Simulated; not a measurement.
# KBiO3 (model cell, started as cubic perovskite with Bi in the octahedra): following an unstable mode, part 2 of 3

Aim: this structure of KBiO3 (model cell, started as cubic perovskite with Bi in the octahedra) is to be tested for unstable modes, and one is followed downhill.

DFT PBEsol, scalar-relativistic, plane waves, PAW; PAW set soft_1.

So far, highest frequency on the path or at a solved wavevector (cm⁻¹): step 2 (the dispersion) 651. Also lowest frequency on the path (cm⁻¹): step 2 -139.

The structure was built from a prototype and need not be the compound's stable phase.

## (4) The mode frozen in, largest atomic shift 0.32 Å

The atoms are moved along the unstable eigenvector, the largest shift by 0.32 Å, with the cell fixed.

Contents of input.yaml:

```yaml
crystal:
  lattice:
    - [4.2031162942, 4.2031162942, 0.0]
    - [4.2031162942, 0.0, 4.2031162942]
    - [4.2031162942, 0.0, -4.2031162942]
  atoms:
    - { symbol: K, position: [0.0, 0.0, 0.0] }
    - { symbol: K, position: [0.0, 0.5, 0.5] }
    - { symbol: Bi, position: [0.5, 0.25, 0.75] }
    - { symbol: Bi, position: [0.5, 0.75, 0.25] }
    - { symbol: O, position: [0.5538348583, 0.0, 0.0] }
    - { symbol: O, position: [0.4461651417, 0.5, 0.5] }
    - { symbol: O, position: [0.0, 0.4461651417, 0.0] }
    - { symbol: O, position: [0.0, 0.0538348583, 0.5] }
    - { symbol: O, position: [0.5538348583, -0.0538348583, 0.5] }
    - { symbol: O, position: [0.4461651417, 0.5538348583, 0.0] }
kpoints:
  mp_grid: { grid: [8, 8, 8] }
hamiltonian:
  xc: pbesol
  pseudopotentials: { kind: paw, paw: { folder: soft_1 }, xc_functional: pbe }
scf:
  occupations: { method: methfessel_paxton, width: 0.2 }
output:
  forces: true
  stress: true
  eigenvalues: true
  write_density: true
  write_potential: true
  elf: true
  volumetric_format: npy
```

Run with:

```console
$ dft run input.yaml --threads 4 --pin off --max-ram 16384MiB --backend cpu --events-out ev --progress --plain --runs-dir out
```

Numbers of over 12 decimals in the logs are rounded to 6 here.

Output:

```text
[...]
Crystal: 10 atoms, lattice volume = 148.506 Å³
Basis set: ecut = 420 eV, 2891 PW (Γ), exchange–correlation on 80×80×80 points (8 copies of the dense FFT grid, shifted against one another)
Bands: 52, of which v1, the nominal top of the filled ones, is band 42 counted from 1 (41 counted from 0)
Symmetry: 12 space group operations
[...]
k-points: 65 of 512
[...]
k-point 0: bands = [... 38 lower, 6.2046, 6.2429, 6.9261, 6.9261, 7.0731, 12.0452, 12.1694, 12.3071, ... 6 higher]
  k-point 1: bands = [... 38 lower, 6.2115, 6.2115, 6.8496, 6.8496, 7.0965, 11.2554, 12.5718, 12.5718, ... 6 higher]
  k-point 2: bands = [... 38 lower, 6.2435, 6.2435, 6.6962, 6.6962, 7.2079, 10.3143, 13.2479, 13.2479, ... 6 higher]
  k-point 64: bands = [... 38 lower, 6.1574, 6.2286, 6.3984, 6.7916, 8.9682, 9.3885, 13.9004, 14.2305, ... 6 higher]
[key lines of the parts left out:]
SCF converged after 8 iterations
Free energy (F): -30882.190972 eV
Fermi energy:    6.972046 eV
P = ⅓ Tr σ = -1.1538 GPa (-11.538 kbar)
```

The job ended after 10 s (4 threads of Arm Neoverse V2, shared host; peak memory 0.7 GiB; 39 s of CPU time).

This step gave:

```yaml
pressure: -1.154 GPa
gap_on_the_k_mesh: 0.09764 eV
energy_from_the_undistorted_cell: -11.80 meV/atom
```

The energy, extrapolated to zero smearing, is -11.80 meV/atom against the undistorted cell.

The run ends at a pressure of -1.15 GPa, with forces up to 0.034 eV/Å.

## (5) Energy along the mode, all amplitudes (two of the runs are shown above)

An imaginary frequency means negative curvature, so the energy should fall and then rise again as anharmonic terms take over.

This step gave:

- depth at the lowest point sampled: 11.80 meV/atom
- largest atomic shift at that point: 0.32 Å

The energy from the parent by largest atomic shift:

```csv
largest atomic shift (Å),energy from the parent (meV/atom)
0.000,0
0.040,-0.461
0.080,-1.76
0.140,-4.83
0.220,-9.46
0.320,-11.8
0.450,3.34
0.600,72.4
```

Displacement at unit largest shift by atom:

```csv
atom,x (Å),y (Å),z (Å),size
K1,0.000,0.000,0.000,0.000
K2,0.000,0.000,0.000,0.000
Bi3,0.000,0.000,0.000,0.000
Bi4,0.000,0.000,0.000,0.000
O5,0.707,0.707,0.000,1.000
O6,-0.707,-0.707,0.000,1.000
O7,-0.707,0.000,-0.707,1.000
O8,0.707,0.000,0.707,1.000
O9,0.000,0.707,-0.707,1.000
O10,0.000,-0.707,0.707,1.000
```

The lowest of the steps tried is at 0.32 Å, 11.8 meV/atom below the parent; the bottom of the well need not coincide with a step.

## (6) Relaxation from the frozen mode

Starting from the lowest point found, all atoms and the cell are let go, so that strain and other modes of the same symmetry can join in.

input.yaml: that of step 4 with these lines changed.

```diff
@@ -27,5 +27,6 @@
   eigenvalues: true
-  write_density: true
-  write_potential: true
-  elf: true
-  volumetric_format: npy
+relax:
+  adjacent_minimum: "off"
+  f_tol: 0.002
+  max_steps: 120
+  cell: { stress_tol: 0.03 }
```

Output:

```text
[...]
Crystal: 10 atoms, lattice volume = 148.506 Å³
Basis set: ecut = 420 eV, 2891 PW (Γ), exchange–correlation on 80×80×80 points (8 copies of the dense FFT grid, shifted against one another)
Bands: 52, of which v1, the nominal top of the filled ones, is band 42 counted from 1 (41 counted from 0)
Symmetry: 12 space group operations
[...]
k-points: 65 of 512
[...]
SCF iter   1: F=—  HF=-30884.851349 eV  |F-HF|=—  |Δ(HF+E_count)|=         —  Δρ=6.27e-2  dr2=6.19e0  ethr=3.10e-3  ⟨swp⟩=8.8  Hψ=15577  notcnv=0  defer=38
[...]
SCF iter   8: F=-30882.190972 eV  HF=-30882.190972 eV  |F-HF|=7.23e-9  |Δ(HF+E_count)|=   1.70e-8  S|Δr|=    0.00e0  Δρ=2.06e-6  dr2=4.20e-9  ethr=1.19e-10  ⟨swp⟩=15.0  Hψ=17271  notcnv=0
SCF 1 converged in 8 iterations: F = -30882.190972 eV  dr2 = 4.20e-9
[...]
relax step   1: F+E_penalty+E_count = -30882.19097224 eV  Δ(F+E_penalty+E_count) = +0.000e0 eV  max|allowed force component| = 2.371e-2 eV/Å  Δτ_max = 0.0000 Å  P = -1.154 GPa  Ω = 148.506 Å³  (8 SCF iters, dr2 threshold 1.00e-7 eV, accepted)
Crystal: 10 atoms, lattice volume = 146.403 Å³
Basis set: ecut = 420 eV, 2823 PW (Γ), exchange–correlation on 80×80×80 points (8 copies of the dense FFT grid, shifted against one another)
[...]
SCF iter   5: F=-30882.204475 eV  HF=-30882.204474 eV  |F-HF|=2.10e-7  |Δ(HF+E_count)|=   1.03e-5  S|Δr|=    0.00e0  Δρ=1.38e-5  dr2=1.48e-7  ethr=1.19e-9  ⟨swp⟩=7.3  Hψ=19054  notcnv=0
SCF 2 converged in 5 iterations: F = -30882.204475 eV  dr2 = 1.48e-7
[...]
relax step   2: F+E_penalty+E_count = -30882.20447456 eV  Δ(F+E_penalty+E_count) = -1.350e-2 eV  max|allowed force component| = 9.348e-3 eV/Å  Δτ_max = 0.0023 Å  P = +0.160 GPa  Ω = 146.403 Å³  energy of the carried Pulay correction = +4.058e-3 eV  (5 SCF iters, dr2 threshold 1.00e-6 eV, accepted)
Crystal: 10 atoms, lattice volume = 146.879 Å³
[...]
SCF iter   4: F=-30882.211599 eV  HF=-30882.211599 eV  |F-HF|=7.66e-7  |Δ(HF+E_count)|=   4.29e-8  S|Δr|=    0.00e0  Δρ=2.46e-5  dr2=8.25e-7  ethr=1.19e-9  ⟨swp⟩=9.1  Hψ=15527  notcnv=0
SCF 3 converged in 4 iterations: F = -30882.211599 eV  dr2 = 8.25e-7
relax step   3: F+E_penalty+E_count = -30882.21159873 eV  Δ(F+E_penalty+E_count) = -7.124e-3 eV  max|allowed force component| = 2.924e-3 eV/Å  Δτ_max = 0.0011 Å  P = -0.114 GPa  Ω = 146.879 Å³  energy of the carried Pulay correction = +3.135e-3 eV  (4 SCF iters, dr2 threshold 1.00e-6 eV, accepted)
[...]
relax step   4: F+E_penalty+E_count = -30882.21189300 eV  Δ(F+E_penalty+E_count) = -2.943e-4 eV  max|allowed force component| = 2.070e-3 eV/Å  Δτ_max = 0.0003 Å  P = -0.028 GPa  Ω = 146.760 Å³  energy of the carried Pulay correction = +3.367e-3 eV  (4 SCF iters, dr2 threshold 3.63e-8 eV, accepted)
[...]
relax step   5: F+E_penalty+E_count = -30882.21181659 eV  Δ(F+E_penalty+E_count) = +7.640e-5 eV  max|allowed force component| = 4.036e-3 eV/Å  Δτ_max = 0.0051 Å  P = -0.003 GPa  Ω = 146.777 Å³  energy of the carried Pulay correction = +3.333e-3 eV  (6 SCF iters, dr2 threshold 2.25e-9 eV, rejected (line search))
[...]
relax step   6: F+E_penalty+E_count = -30882.21196591 eV  Δ(F+E_penalty+E_count) = -7.291e-5 eV  max|allowed force component| = 1.035e-3 eV/Å  Δτ_max = 0.0024 Å  P = +0.013 GPa  Ω = 146.729 Å³  energy of the carried Pulay correction = +3.427e-3 eV  (7 SCF iters, accepted)
[...]
relax step   7: F+E_penalty+E_count = -30882.20886343 eV  Δ(F+E_penalty+E_count) = +3.102e-3 eV  max|allowed force component| = 9.872e-4 eV/Å  Δτ_max = 0.0000 Å  P = -0.028 GPa  Ω = 146.729 Å³  stress off target by 6.22e-2 GPa  SCF on the basis re-selected at this cell (its energy is not comparable with the rows above)  (6 SCF iters)
[...]
relax step   8: F+E_penalty+E_count = -30882.20899259 eV  Δ(F+E_penalty+E_count) = -1.292e-4 eV  max|allowed force component| = 1.653e-5 eV/Å  Δτ_max = 0.0013 Å  P = -0.001 GPa  Ω = 146.674 Å³  energy of the carried Pulay correction = +1.095e-4 eV  (5 SCF iters, dr2 threshold 9.66e-9 eV, accepted)
[...]
SCF iter   4: F=-30882.208875 eV  HF=-30882.208875 eV  |F-HF|=1.09e-11  |Δ(HF+E_count)|=  1.46e-10  S|Δr|=    0.00e0  Δρ=6.85e-8  dr2=4.92e-12  ethr=1.00e-12  ⟨swp⟩=7.7  Hψ=15896  notcnv=0
SCF 9 converged in 4 iterations: F = -30882.208875 eV  dr2 = 4.92e-12
relax step   9: F+E_penalty+E_count = -30882.20887498 eV  Δ(F+E_penalty+E_count) = +1.176e-4 eV  max|allowed force component| = 6.704e-6 eV/Å  Δτ_max = 0.0000 Å  P = -0.002 GPa  Ω = 146.674 Å³  stress off target by 4.73e-3 GPa  SCF on the basis re-selected at this cell (its energy is not comparable with the rows above)  (4 SCF iters)
[...]
SCF converged after 4 iterations
[...]
Free energy (F): -30882.208875 eV
[...]
Internal energy: -30882.225630 eV  (E = F + TS)
E sigma→0 (E₀):  -30882.213064 eV
Entropy (-TS):   0.016755 eV (1.676 meV/atom)
Fermi energy:    7.137100 eV
[...]
--- Stress (GPa, compression-positive) ---
       -0.002193       0.001266       0.001266
        0.001266      -0.002193      -0.001266
        0.001266      -0.001266      -0.002193
  P = ⅓ Tr σ = -0.0022 GPa (-0.022 kbar)
--- Band table (eV; the first three rows and the last of 65) ---
  k-point 0: bands = [... 38 lower, 6.3607, 6.4383, 7.0840, 7.0840, 7.2551, 12.2482, 12.3419, 12.6155, ... 6 higher]
  k-point 1: bands = [... 38 lower, 6.3448, 6.3896, 6.9986, 6.9986, 7.2814, 11.4736, 12.8827, 12.8827, ... 6 higher]
  k-point 2: bands = [... 38 lower, 6.3475, 6.3475, 6.8286, 6.8286, 7.4043, 10.5539, 13.5636, 13.5636, ... 6 higher]
  k-point 64: bands = [... 38 lower, 6.3106, 6.4086, 6.5430, 6.9608, 9.2242, 9.6531, 14.1463, 14.4148, ... 6 higher]
--- Relaxed structure (7 steps of the walk, 6 accepted, 2 SCFs on fresh bases) ---
  F+E_penalty+E_count = -30882.20887498 eV   max|allowed force component| = 6.704e-6 eV/Å   (the final SCF, on the basis selected at the relaxed cell)
  cell:  # Å, volume = 146.6742 Å³
    - [4.211406, 4.211406, 2.0816681711721685e-17]
    - [4.211406, 2.0816681711721685e-17, 4.211406]
    - [4.160431, 0.050975, -4.160431]
  atoms:
    - { symbol: K, position: [0, 0, 0] }
    - { symbol: K, position: [1.328147661294743e-18, 0.500000, 0.5] }
    - { symbol: Bi, position: [0.500000, 0.25, 0.750000] }
    - { symbol: Bi, position: [0.5, 0.750000, 0.25] }
    - { symbol: O, position: [0.553799, 1.2220897867589355e-18, -1.2524080950540324e-18] }
    - { symbol: O, position: [0.446201, 0.500000, 0.500000] }
    - { symbol: O, position: [8.673617379884035e-19, 0.446201, 0.0] }
    - { symbol: O, position: [8.673617379884035e-19, 0.053799, 0.500000] }
    - { symbol: O, position: [0.553799, -0.053799, 0.500000] }
    - { symbol: O, position: [0.446201, 0.553799, 5.551115123125783e-17] }
```

The job ended after 63 s (4 threads; peak memory 0.74 GiB).

Step by step:

```csv
step,energy less that of the first step (eV),largest force component (eV/Å),pressure (GPa),volume (Å³)
1,0.0000,0.0237,-1.15,148.51
2,-0.0135,0.0093,0.16,146.40
3,-0.0206,0.0029,-0.11,146.88
4,-0.0209,0.0021,-0.03,146.76
5,-0.0208,0.0040,0.00,146.78
6,-0.0210,0.0010,0.01,146.73
7*,-0.0179,0.0010,-0.03,146.73
8,-0.0180,0.0000,0.00,146.67
9*,-0.0179,0.0000,0.00,146.67
```

Relaxation steps marked * repeat the geometry before them on a plane-wave basis chosen anew for their cell, so energy and pressure can jump there. Relaxation step 5 was tried and not accepted.

Forces are held to the 12 operations that the run works with; a distortion that breaks them can't arise in this run.

```csv
"conventional cell, symmetrised",before,after,change
a (Å),5.944,5.956,+0.2 %
b (Å),5.944,5.956,+0.2 %
c (Å),14.560,14.324,-1.6 %
volume (Å³/atom),14.85,14.67,-1.2 %
```

This step gave:

```yaml
pressure: -0.002193 GPa
volume_per_atom: 14.67 Å³
gap_on_the_k_mesh: 0.1307 eV
```

The distorted start has space group R-3c; the relaxation ends in R-3c.

## (7) The new phase in its own primitive cell

The relaxed structure is symmetrised, reduced to its primitive cell and relaxed tightly, as its phonons need.

Contents of input.yaml:

```yaml
crystal:
  lattice:
    - [2.9779135841, 1.7192992094, 4.7746214415]
    - [-2.9779135841, 1.7192992094, 4.7746214415]
    - [0.0, -3.4385984188, 4.7746214415]
  atoms:
    - { symbol: K, position: [0.75, 0.75, 0.75] }
    - { symbol: K, position: [0.25, 0.25, 0.25] }
    - { symbol: Bi, position: [0.5, 0.5, 0.5] }
    - { symbol: Bi, position: [0.0, 0.0, 0.0] }
    - { symbol: O, position: [0.3037992925, 0.75, 0.1962007075] }
    - { symbol: O, position: [0.6962007075, 0.25, 0.8037992925] }
    - { symbol: O, position: [0.1962007075, 0.3037992925, 0.75] }
    - { symbol: O, position: [0.8037992925, 0.6962007075, 0.25] }
    - { symbol: O, position: [0.25, 0.8037992925, 0.6962007075] }
    - { symbol: O, position: [0.75, 0.1962007075, 0.3037992925] }
kpoints:
  mp_grid: { grid: [6, 6, 6] }
hamiltonian:
  xc: pbesol
  pseudopotentials: { kind: paw, paw: { folder: soft_1 }, xc_functional: pbe }
scf:
  occupations: { method: methfessel_paxton, width: 0.2 }
output:
  forces: true
  stress: true
  eigenvalues: true
relax:
  adjacent_minimum: "off"
  f_tol: 0.001
  max_steps: 60
  cell: { stress_tol: 0.01 }
```

Output:

```text
[...]
Crystal: 10 atoms, lattice volume = 146.674 Å³
Basis set: ecut = 420 eV, 2823 PW (Γ), exchange–correlation on 80×80×80 points (8 copies of the dense FFT grid, shifted against one another)
Bands: 52, of which v1, the nominal top of the filled ones, is band 42 counted from 1 (41 counted from 0)
Symmetry: 12 space group operations
[...]
k-points: 32 of 216
[...]
- { symbol: Bi, position: [0.500000, 0.500000, 0.500000] }
    - { symbol: Bi, position: [0.0, 0.0, 0.0] }
    - { symbol: O, position: [0.303799, 0.75, 0.196201] }
    - { symbol: O, position: [0.696201, 0.250000, 0.803799] }
    - { symbol: O, position: [0.196201, 0.303799, 0.75] }
    - { symbol: O, position: [0.803799, 0.696201, 0.250000] }
    - { symbol: O, position: [0.25, 0.8037992925, 0.696201] }
    - { symbol: O, position: [0.75, 0.196201, 0.303799] }
[key lines of the parts left out:]
SCF converged after 5 iterations
Free energy (F): -30882.208735 eV
Fermi energy:    7.137948 eV
P = ⅓ Tr σ = -0.0033 GPa (-0.033 kbar)
```

Wall time 8.9 s (4 threads); peak memory 0.59 GiB.

Little changed from the start: no atom moved by 0.005 Å and no cell edge by 0.1 %.

This step gave:

| Property | Result |
| --- | --- |
| pressure | -0.003256 GPa |
| gap on the k-mesh | 0.1406 eV |
| direct gap on mesh | 0.1710 eV |

The largest force component left is 0.44 meV/Å and the pressure is -0.003 GPa, within the tolerances set. The cell now holds 14.67 Å³/atom.

[end of part 2 of 3]

[Logs are printed without paths, hosts, clocks, repeated set-up lines and the standing remarks that a program may print on its own settings, such as how far it seeks lower states.]

[Hosts, paths, dates, database ids (printed as entryN), source tags and the programs' standing remarks are cut or masked in the printed files.]
